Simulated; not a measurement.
**Quasiparticle gap of C3N4 (graphitic carbon nitride, triazine, flat)**

Aim: the quasiparticle gap of C3N4 (graphitic carbon nitride, triazine, flat), starting from HSE06.

Method: HSE06, then G0W0 on it, plane waves, PAW, in the unnamed code.

### 1. The starting structure

The cell holds 7 atoms: 3 C and 4 N. Its edges and angles: a = 4.782 Å, b = 4.782 Å, c = 23.200 Å, α = 90.0°, β = 90.0°, γ = 120.0°. Vacuum lies along c.

As a file:

```cif
data_structure
_symmetry_space_group_name_H-M 'P 1'
_symmetry_Int_Tables_number 1
_cell_length_a 4.7817
_cell_length_b 4.7817
_cell_length_c 23.2000
_cell_angle_alpha 90.000
_cell_angle_beta 90.000
_cell_angle_gamma 120.000
_cell_volume 459.39
loop_
_atom_site_label
_atom_site_type_symbol
_atom_site_fract_x
_atom_site_fract_y
_atom_site_fract_z
_atom_site_occupancy
C1 C 0.18652 0.84326 0.50000 1
C2 C 0.65674 0.31348 0.50000 1
C3 C 0.65674 0.84326 0.50000 1
N4 N 0.33680 0.16320 0.50000 1
N5 N 0.33680 0.67361 0.50000 1
N6 N 0.82639 0.16320 0.50000 1
N7 N 0.83333 0.66667 0.50000 1
```

The structure was relaxed with PBE. The runs that relaxed it are not among those shown. The Coulomb interaction is cut off across the vacuum.

The logs state that the PAW files were generated under PBE.

### 2. The starting point: HSE06

HSE06 mixes in a quarter of exact exchange at short range.

This step: DFT, HSE06, plane waves, PAW; PAW set soft_1.

File input.yaml:

```yaml
crystal:
  lattice:
    - [4.7816677628, 0.0, 0.0]
    - [-2.3908338814, 4.141045755, 0.0]
    - [0.0, 0.0, 23.2]
  atoms:
    - { symbol: C, position: [0.1865246384, 0.8432623192, 0.5] }
    - { symbol: C, position: [0.6567376808, 0.3134753616, 0.5] }
    - { symbol: C, position: [0.6567376808, 0.8432623192, 0.5] }
    - { symbol: "N", position: [0.3368037031, 0.1631962969, 0.5] }
    - { symbol: "N", position: [0.3368037031, 0.6736074062, 0.5] }
    - { symbol: "N", position: [0.8263925938, 0.1631962969, 0.5] }
    - { symbol: "N", position: [0.8333333333, 0.6666666667, 0.5] }
  periodic: [true, true, false]
kpoints:
  mp_grid: { grid: [3, 3, 1] }
  band_path:
    path: [[0.0, 0.0, 0.0], [0.5, 0.0, 0.0], [0.3333333333, 0.3333333333, 0.0]]
    npoints: 1
hamiltonian:
  xc: hse06
  pseudopotentials: { kind: paw, paw: { folder: soft_1 } }
scf:
  occupations: { method: fixed }
  n_extra_bands: 6
  convergence: { dr2_threshold: 1.0e-10 }
output:
  eigenvalues: true
  write_density: true
  write_potential: true
  elf: true
  volumetric_format: npy
```

Command:

```bash
> dft run input.yaml --threads 4 --pin off --max-ram 17510MiB --backend cpu --events-out ev --progress --plain --runs-dir out
```

Numbers of over 12 decimals in the logs are rounded to 6 here.

What it wrote:

```text
scf.n_extra_bands = 6 over 16 filled bands (N_el = 32.0): the run solves 22 bands
Engine: dft, aarch64-unknown-linux-gnu
Pseudopotentials: kind: paw
Pseudopotential: C, paw, valence charge 4, recommended cutoff 420 eV (normal), soft_1/C.paw
Pseudopotential: N, paw, valence charge 5, recommended cutoff 420 eV (normal), soft_1/N.paw
Functional definition: HSE06
  parameter a = 0.25
  parameter omega = 0.11/bohr
  exchange = pbe_x - a*pbe_x_sr(omega) + a*exact_x_sr(omega)
  correlation = pbe_c
davidson cushion auto → on  (no smearing: the cushion is to keep the highest requested band from converging to the state above it; pin scf.eigensolver.cushion to override)
Crystal: 7 atoms, lattice volume = 459.386 Å³
Basis set: ecut = 420 eV, 8879 PW (Γ)
Bands: 22, of which v1, the nominal top of the filled ones, is band 16 counted from 1 (15 counted from 0)
Symmetry: 12 space group operations
Space group: P-6m2 (ITA 187), of the structure as read, at distance tolerance 7.7e-5 Å
k-points: 3 of 9 (time reversal used)
Non-local potential: C, projectors of the file, l = 0: 2, l = 1: 2, l = 2: 1
Non-local potential: N, projectors of the file, l = 0: 2, l = 1: 2, l = 2: 1
PAW form: soft (Blöchl's): semilocal exchange-correlation on the pseudo side does not see the compensation charge
PAW frozen core: C, regenerated for the run's functional, and the local potential with it (the file was generated under x = pbe(κ = 0.804, μ = 0.219515), c = pbe(β = 0.066725))
PAW frozen core: N, regenerated for the run's functional, and the local potential with it (the file was generated under x = pbe(κ = 0.804, μ = 0.219515), c = pbe(β = 0.066725))
PAW one-centre angular grid: C, 110 points (default); XC on 64 Gauss nodes
PAW one-centre angular grid: N, 110 points (default); XC on 64 Gauss nodes
Initial density: superposition of atomic densities (neutral atoms: chi_scale 0, normalization atom)
Initial wavefunctions: pseudopotential atomic-orbital guess
Functional: x = pbe(κ = 0.804, μ = 0.219515), c = pbe(β = 0.066725), warm-up for x = pbe(κ = 0.804, μ = 0.219515) + 0.25 (exact − pbe) at short range (hse, ω = 0.207870 Å⁻¹), c = pbe(β = 0.066725); HSE06 as pw.x's `hse` composes it (authors' and Libxc's form: `xc: wpbeh`)
iter 1 solved again at ethr=4.07e-2 eV; its pass at ethr=1.00e-1 eV (dr2=1.30e1 eV) is discarded
SCF iter   1: F=—  HF=-2290.583239 eV  |F-HF|=—  |Δ(HF+E_count)|=         —  Δρ=5.70e-2  dr2=1.30e1  ethr=4.07e-2  ⟨swp⟩=2.7  Hψ=395  notcnv=0
preconditioner: auto → none  [insulator: Δε(μ)=3.846 eV  Ē_g=16.212 eV  n_scr=54 (ndim 8)  ℏωp=9.8 eV  f_vac=0.810]
SCF iter   2: F=—  HF=-2287.160970 eV  |F-HF|=—  |Δ(HF+E_count)|=    3.42e0  Δρ=3.41e-2  dr2=3.74e0  ethr=4.07e-2  ⟨swp⟩=5.0  Hψ=191  notcnv=0  defer=1
SCF iter   3: F=—  HF=-2286.346227 eV  |F-HF|=—  |Δ(HF+E_count)|=   8.15e-1  Δρ=1.21e-2  dr2=4.13e-1  ethr=1.17e-2  ⟨swp⟩=4.0  Hψ=184  notcnv=0  defer=6
SCF iter   4: F=—  HF=-2286.285577 eV  |F-HF|=—  |Δ(HF+E_count)|=   6.06e-2  Δρ=5.48e-3  dr2=8.23e-2  ethr=1.29e-3  ⟨swp⟩=4.3  Hψ=190  notcnv=0  defer=8
iter 5 solved again at ethr=1.36e-5 eV; its pass at ethr=2.57e-4 eV (dr2=4.36e-3 eV) is discarded
SCF iter   5: F=—  HF=-2286.271750 eV  |F-HF|=—  |Δ(HF+E_count)|=   1.38e-2  Δρ=1.72e-3  dr2=4.28e-3  ethr=1.36e-5  ⟨swp⟩=4.7  Hψ=370  notcnv=0  defer=7
SCF iter   6: F=-2286.272266 eV  HF=-2286.272227 eV  |F-HF|=3.82e-5  |Δ(HF+E_count)|=   4.78e-4  Δρ=3.75e-4  dr2=1.87e-4  ethr=1.34e-5  ⟨swp⟩=4.0  Hψ=163  notcnv=0  defer=5
SCF 1 stopped early in 6 iterations: F = -2286.272266 eV  dr2 = 1.87e-4
  greatest PAW one-centre occupation: 0.817 electrons in one spin orbital (limit 2), on the N atom at site 5 (counted from 0), in its partial waves of l = 0
Initial density: handed on by an earlier stage of this run
Initial wavefunctions: those handed on with the density
Functional: x = pbe(κ = 0.804, μ = 0.219515) + 0.25 (exact − pbe) at short range (hse, ω = 0.207870 Å⁻¹), c = pbe(β = 0.066725); HSE06 as pw.x's `hse` composes it (authors' and Libxc's form: `xc: wpbeh`)
Exchange kernel: α = 0.2500, screened, ω = 0.2079 Å⁻¹, Wigner–Seitz truncation, v(0) = 1024.0120 eV·Å³, q-mesh 3×3×1, nearest image of the exchange supercell L = 14.35 Å, pair-density grid 24×24×108, without the augmentation charges, whose exchange is taken in its separable form by FFT convolution over the k-point mesh (sized by the pseudopotential files, 30×30×160 at the most)
Frozen-core exchange: fock
SCF iter   1: F=—  HF=-2285.575133 eV  |F-HF|=—  |Δ(HF+E_count)|=         —  Δρ=4.26e-3  dr2=5.41e-2  ethr=5.84e-6  ⟨swp⟩=12.7  Hψ=407  notcnv=0
preconditioner: auto → none  [insulator: Δε(μ)=3.269 eV  Ē_g=16.169 eV  n_scr=54 (ndim 8)  ℏωp=9.8 eV  f_vac=0.829]
SCF iter   2: F=—  HF=-2285.554773 eV  |F-HF|=—  |Δ(HF+E_count)|=   2.04e-2  Δρ=8.74e-4  dr2=2.68e-3  ethr=5.84e-6  ⟨swp⟩=5.3  Hψ=278  notcnv=0  defer=1
[...]
SCF iter   5: F=—  HF=-2285.567485 eV  |F-HF|=—  |Δ(HF+E_count)|=   3.33e-4  Δρ=1.15e-4  dr2=4.52e-5  ethr=8.64e-8  ⟨swp⟩=5.0  Hψ=251  notcnv=0  defer=4
SCF iter   6: F=-2285.567471 eV  HF=-2285.567471 eV  |F-HF|=3.41e-7  |Δ(HF+E_count)|=   1.34e-5  Δρ=1.67e-5  dr2=2.85e-6  ethr=8.64e-8  ⟨swp⟩=4.0  Hψ=205  notcnv=0  defer=1
SCF 2 stopped early in 6 iterations: F = -2285.567471 eV  dr2 = 2.85e-6
  greatest PAW one-centre occupation: 0.820 electrons in one spin orbital (limit 2), on the N atom at site 5 (counted from 0), in its partial waves of l = 0
hybrid outer 1: dexx = +1.566e-2 eV, tail = 4.34e-5 eV
Exchange kernel: α = 0.2500, screened, ω = 0.2079 Å⁻¹, Wigner–Seitz truncation, v(0) = 1024.0120 eV·Å³, q-mesh 3×3×1, nearest image of the exchange supercell L = 14.35 Å, pair-density grid 24×24×108, without the augmentation charges, whose exchange is taken in its separable form by FFT convolution over the k-point mesh (sized by the pseudopotential files, 30×30×160 at the most)
Frozen-core exchange: fock
SCF iter   1: F=—  HF=-2285.567536 eV  |F-HF|=—  |Δ(HF+E_count)|=         —  Δρ=2.66e-5  dr2=1.08e-6  ethr=6.78e-7  ⟨swp⟩=3.7  Hψ=168  notcnv=0
preconditioner: auto → none  [insulator: Δε(μ)=3.239 eV  Ē_g=16.235 eV  n_scr=54 (ndim 8)  ℏωp=9.8 eV  f_vac=0.830]
SCF iter   2: F=—  HF=-2285.567536 eV  |F-HF|=—  |Δ(HF+E_count)|=   7.90e-8  Δρ=9.19e-6  dr2=1.84e-7  ethr=3.25e-9  ⟨swp⟩=5.7  Hψ=236  notcnv=0  defer=2
SCF iter   3: F=—  HF=-2285.567536 eV  |F-HF|=—  |Δ(HF+E_count)|=   3.53e-9  Δρ=2.50e-6  dr2=6.70e-8  ethr=4.31e-10  ⟨swp⟩=3.3  Hψ=198  notcnv=0  defer=2
SCF iter   4: F=—  HF=-2285.567537 eV  |F-HF|=—  |Δ(HF+E_count)|=   3.80e-7  Δρ=1.99e-6  dr2=9.76e-9  ethr=4.46e-11  ⟨swp⟩=5.3  Hψ=269  notcnv=0  defer=4
iter 5 solved again at ethr=1.00e-12 eV; its pass at ethr=2.55e-11 eV (dr2=1.81e-10 eV) is discarded
SCF iter   5: F=—  HF=-2285.567537 eV  |F-HF|=—  |Δ(HF+E_count)|=   3.04e-9  Δρ=3.05e-7  dr2=1.31e-9  ethr=1.00e-12  ⟨swp⟩=5.7  Hψ=373  notcnv=0
SCF iter   6: F=—  HF=-2285.567537 eV  |F-HF|=—  |Δ(HF+E_count)|=   1.01e-8  Δρ=4.34e-7  dr2=3.03e-10  ethr=1.00e-12  ⟨swp⟩=9.0  Hψ=295  notcnv=0
SCF iter   7: F=-2285.567537 eV  HF=-2285.567537 eV  |F-HF|=3.77e-11  |Δ(HF+E_count)|=  1.26e-10  Δρ=7.53e-8  dr2=9.66e-11  ethr=1.00e-12  ⟨swp⟩=3.3  Hψ=185  notcnv=0
SCF 3 converged in 7 iterations: F = -2285.567537 eV  dr2 = 9.66e-11
  greatest PAW one-centre occupation: 0.820 electrons in one spin orbital (limit 2), on the N atom at site 4 (counted from 0), in its partial waves of l = 0
hybrid outer 2: dexx = +6.557e-7 eV, tail = 1.31e-8 eV, Δε = 2.14e-3 eV (about 4.23e-5 eV left of the loop's levels)
NSCF: frozen V_eff on 3 k-points
WARN: The output density's exchange-correlation potential varies sharply where the density is thin. Do not read a vacuum level from v_tot or v_xc, or from such a field of the output density. On a cell that repeats whose density bears no net charge and no dipole along the vacuum's axis use v_es (v_loc + v_h of the components); under efield.dipole_correction with no amplitude use v_es + v_field, which holds any externa [...]
hybrid SCF converged: 2 outer / 13 inner (+6 warm-up), last move |dexx| = 6.56e-7 eV, tail = 1.31e-8 eV
Stability not checked: this state was not tested for a lower state beside it, because the functional holds exact exchange (a hybrid, or Hartree-Fock), whose exchange loop this test does not read (fock_operator; see scf.lower_state_search)
Free energy (F): -2285.567537 eV
Frozen-core exchange: fock
Harris-Foulkes:  -2285.567537 eV  (|F-HF|=3.73e-11)
Internal energy: -2285.567537 eV  (E = F + TS)
E sigma→0 (E₀):  -2285.567537 eV
Fermi energy:    -5.685146 eV
--- Per-component energies (eV) ---
  E_band       = -509.398886
  E_kinetic    = 779.545769
  E_local      = -25806.254382  (includes V_loc(G=0)·N_el)
  E_nonlocal   = 205.987279
  E_hartree    = 12467.395316
  E_xc         = -301.349214
  E_vxc        = -373.780584  (∫ρ·V_xc dr)
  E_exx        = -80.509340  (= α·E_x^exact, valence–valence)
  E_paw        = -803.462047  (= ΣΔE_a)
  E_vpaw       = -88.672412  (= ΣTr[D̂ρ^β])
  E_aug_tail   = 0.003799  (compensation charges beyond the density's cutoff)
  E_ewald      = 11253.215524
  E_core_change = -0.140241  (= ΣΔE_core)
  E_smearing   = -0.000000  (= −TS)
  E_closure    = -0.000000  (closes the sum)
  Σ components = -2285.567537   (vs F -2285.567537, Δ=4.55e-13)
--- Band table (eV) ---
  k-point 0: bands = [... 12 lower, -8.9692, -8.1048, -5.6851, -5.6851, -2.4458, -2.4458, -0.7266, -0.1111, ... 2 higher]
  k-point 1: bands = [... 12 lower, -9.1569, -7.7066, -7.4968, -6.0463, -1.8044, -0.7484, 0.2316, 0.8622, ... 2 higher]
  k-point 2: bands = [... 12 lower, -9.4366, -9.3530, -6.8870, -6.8304, -2.0106, 0.8040, 1.9012, 2.0504, ... 2 higher]
  the weakly bound empty levels are not read free of the cell's end (exact_exchange)
```

Elapsed: 42 s, on 4 threads of Arm Neoverse V1, shared host; peak memory 0.85 GiB.

The column dr2 measures how far the density is from self-consistency, as an energy; F and HF (Harris–Foulkes) agree once it is small.

Numbers from this step:

```yaml
gap: 3.239 eV
valence_top_at: Γ
conduction_bottom_at: Γ
least_direct_gap: 3.239 eV
cell_height: 23.20 Å
thickness_between_outer_atoms: 0 Å
ionisation_potential_top_face: 5.685 eV
electron_affinity_top_face: 2.446 eV
exact_exchange_fraction: 0.25
```

Over mesh and listed points the gap is 3.239 eV, direct, at k = Γ. The program's warnings for this run: xc potential rough in thin density.

Valence density in the ca plane at fractional y = 0.163, with atoms of N within 0.2 Å of it. It is the smooth field of the valence electrons, not physical close to the nuclei.

Ten steps, logarithmic in the rise over the least value, from '0' (0.0 e/Å³) to '9' (3.6 e/Å³), each cell a mean:
```
00000000000000000012578853100000000000000000
00000000000000000013699963100000000000000000
00000000000000000013699963100000000000000000
00000000000000000013589863100000000000000000
00000000000000000012577753100000000000000000
00000000000000000012567652100000000000000000
00000000000000000013578753100000000000000000
00000000000000000013689963100000000000000000
00000000000000000013699973100000000000000000
00000000000000000013689863100000000000000000
00000000000000000002466642000000000000000000
00000000000000000001234321000000000000000000
00000000000000000001345531000000000000000000
```
Columns run along c (16.0 Å, from fractional 0.16 to 0.84 of the cell), rows up along a (4.8 Å). Atoms in or near the plane, at fractional coordinates: N at (0.50, 0.34), N at (0.50, 0.83).

ELF in the ca plane at fractional y = 0.163, with atoms of N within 0.2 Å of it. It is the smooth field of the valence electrons, not physical close to the nuclei.

Ten even steps from '0' (0.00) to '9' (0.89), each cell a mean:
```
00000000000000000026899996200000000000000000
00000000000000000136874686310000000000000000
00000000000000000025752575210000000000000000
00000000000000000014688864100000000000000000
00000000000000000002567752000000000000000000
00000000000000000002466642000000000000000000
00000000000000000013688863100000000000000000
00000000000000000025764675200000000000000000
00000000000000000136862586310000000000000000
00000000000000000036898996310000000000000000
00000000000000000013688863100000000000000000
00000000000000000000112110000000000000000000
00000000000000000001356541000000000000000000
```
Columns run along c (16.0 Å, from fractional 0.16 to 0.84 of the cell), rows up along a (4.8 Å). Atoms in or near the plane, at fractional coordinates: N at (0.50, 0.34), N at (0.50, 0.83).

[end of part 1 of 2]

[Paths, hosts, dates, memory and timing lines, banners, echoed tables and standing remarks are left out of the program output.]

[Logs are printed without paths, hosts, clocks, repeated set-up lines and the standing remarks that a program may print on its own settings, such as how far it seeks lower states.]

[Runs of the session that timed out or met a known fault of the program may be left out.]

[Cells called generated may have been cut or substituted from an entry of the Crystallography Open Database or the Materials Project.]

[Hosts, paths, dates, database ids (printed as entryN), source tags and the programs' standing remarks are cut or masked in the printed files.]
